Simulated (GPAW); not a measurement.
# STM contrast on V2NOS MXene monolayer, part 2 of 2

What would a tunnelling microscope show on V2NOS MXene monolayer?

GPAW 26.7.0; GPAW, PAW setups; layer in a repeated cell with vacuum, relaxation of atoms and in-plane cell (the session's first sound run).

So far. Step 2 (Relaxation): The relaxation lowered the energy of the cell by 0.270 eV (energies extrapolated to zero smearing; the optimiser's log prints free energies). The largest force left on a free atom is 0.016 eV/Å.

### 3. Plane waves, PBE (continued)

Level of this step: GPAW, PAW setups; slab in vacuum (GPAW).

Tip height over the top atom over a1 and a2. Sample bias 1.5 V, constant current at the mean current 3.0 Å over the top atom.

Ten even steps from '_' (2.89 Å) to '@' (3.18 Å):
```
__..::::::::--====--::::::::..__
..::::....::::--::::....::::....
::::....................::::----
--::......______......::--======
--::::..________..::::--++++++++
==--::..______..::--==++******++
++==--..____..--==++++++****++++
++==::......::==++**************
++--::....::--++****##%%%%##****
==::......::==++**##@@@@@@##**++
--::....::--++++**%%@@@@%%**++++
--::::::--++******%%@@%%******++
::::::::==++******####******++==
......--==++**++******++**++==--
____..--==++++++****++++++==--..
____..::----==++++++==----::..__
```
Columns: a1 from 0 to 0.938; rows upwards: a2 from 0 to 0.938.

Local density of states summed over the bias window over a1 and a2. Sample bias 1.5 V, constant height 3.0 Å over the top atom.

Ten even steps from '_' (1.34 × 1e-5 arbitrary) to '@' (2.79 × 1e-5 arbitrary):
```
__::----::--++****++--::----::__
::--::..::--======--::..::--::::
==--..::::::::::::::::..--======
==::::::::......::::::::==++**++
==----::..____..::----==**####**
++++==::..__..::==++++**##%%##**
****==::....::==********####****
##**==::::::==**################
**++--::::--++**######%%%%######
++--::::::--++**####@@@@@@####**
==::....::==****##%%@@@@%%##****
==--::--==**######%%@@%%######**
==----==++##%%############%%##++
::::::==**####**######**####**==
____::==++******####******++==::
____::======++**##**++======::__
```
Columns: a1 from 0 to 0.938; rows upwards: a2 from 0 to 0.938.

The potential is flat to 5.3e-4 eV/Å where it is read, so the vacuum is wide enough.

### 4. A changed run

One more run, with changed settings.

File run.py:

```python
import json
import numpy as np
from ase import Atoms
from gpaw import GPAW, PW

slab = Atoms(
    ['S', 'V', 'N', 'V', 'O'],
    positions=[
        [0.00000, 1.70757, 8.00000],
        [1.47880, 0.85378, 9.61857],
        [-0.00000, 0.00000, 10.72493],
        [0.00000, 1.70757, 11.86711],
        [1.47880, 0.85378, 12.85249]],
    cell=[[2.9576, 0.0, 0.0], [-1.4788, 2.56136, 0.0], [0.0, 0.0, 20.8525]],
    pbc=[True, True, True],
    magmoms=[0.0, 2.0, 0.0, 2.0, 0.0])

slab.calc = GPAW(mode=PW(500), xc='PBE', kpts={'size': (12, 12, 1), 'gamma': True},
                 occupations={'name': 'fermi-dirac', 'width': 0.05}, nbands='160%',
                 convergence={'density': 1e-05}, maxiter=75,
                 poissonsolver={'dipolelayer': 'xy'},
                 symmetry={'tolerance': 1e-3}, txt='slab.txt')
result = {}
energy = slab.get_potential_energy()
fermi = slab.calc.get_fermi_level()
v = slab.calc.get_electrostatic_potential().mean((0, 1)) - fermi
n = slab.calc.get_pseudo_density().mean((0, 1))
L = slab.cell[2, 2]
z = np.arange(len(v)) * L / len(v)
low, high = slab.positions[:, 2].min(), slab.positions[:, 2].max()
below, above = np.interp([low - 5.8, high + 5.8], z, v)
slopes = [np.interp(x, z, np.gradient(v, z)) for x in (low - 5.8, high + 5.8)]
eps = np.array([[slab.calc.get_eigenvalues(k, s) for k in range(len(slab.calc.get_ibz_k_points()))]
                for s in range(slab.calc.get_number_of_spins())]) - fermi
top, bottom = eps[eps < 0].max(), eps[eps > 0].min()
dipole = slab.get_dipole_moment()[2]
print(f'energy {energy:.4f} eV, Fermi level {fermi:.4f} eV, dipole {dipole:.5f} e A')
print(f'potential 5.8 A off the faces, from the Fermi level: lower {below:.4f} eV, upper {above:.4f} eV')
print(f'slope of the potential there: lower {slopes[0]:.5f}, upper {slopes[1]:.5f} eV/A')
print(f'nearest levels on the mesh: {top:.4f} and {bottom:.4f} eV')
print('magnetic moment', round(slab.get_magnetic_moment(), 3))
result.update(energy=energy, fermi=fermi, dipole=dipole, below=below, above=above, slopes=slopes, edges=[top, bottom],
              z=z.tolist(), v=v.tolist(), n=n.tolist(), positions=slab.positions.tolist(),
              forces=slab.get_forces(apply_constraint=False).tolist(), moments=slab.get_magnetic_moments().tolist())
json.dump(result, open('result.json', 'w'))
```

On the command line:

```console
$ OMP_NUM_THREADS=1 OPENBLAS_NUM_THREADS=1 python run.py
```

Log:

```text
AssertionError
```

It took 0.85 s on 1 thread of Arm Neoverse V2, shared host; peak memory 0.17 GiB.

The input was rejected at the start.

The fault put into the input: a dipole layer in a cell that repeats along the normal (pbc_z = true).

### 5. Summary of results

* work function, upper and lower face: 6.360 and 5.215 eV
* dipole along the normal: -0.0481 e Å
* corrugation at -2 V: 0.359 Å
* corrugation at -1 V: 0.321 Å
* corrugation at 1.5 V: 0.289 Å as printed, 0.23 Å or less without short-wave noise

What this shows: At 1.5 V GPAW's map carries short-wave noise, which can't be real at this height: without waves under 1.5 Å it spans 0.23 Å against 0.29 Å printed. The reading below uses the filtered value, which may still be too high. The corrugation at constant current is largest at -2 V, where the tip height varies by 0.36 Å over the cell. Negative sample bias images filled states, positive bias empty ones. The two faces differ by 1.1 eV, the step that the slab's dipole makes (e p/(ε0 A) gives 1.1 eV), so the dipole layer is needed. The images are of Tersoff-Hamann type: an s-wave tip, no tip-sample forces, heights closer than in a microscope. The relaxation of atoms and cell ran in a fully periodic cell without the dipole layer, so the atoms of this polar layer felt a small spurious field. One magnetic start was tried; another order may lie lower. The layer's cell and atoms come from the relaxation; spin-orbit coupling and temperature are left out.

[Logs are printed without paths, hosts, clocks, repeated set-up lines and the standing remarks that a program may print on its own settings, such as how far it seeks lower states.]

[Hosts, paths, dates, database ids (printed as entryN), source tags and the programs' standing remarks are cut or masked in the printed files.]
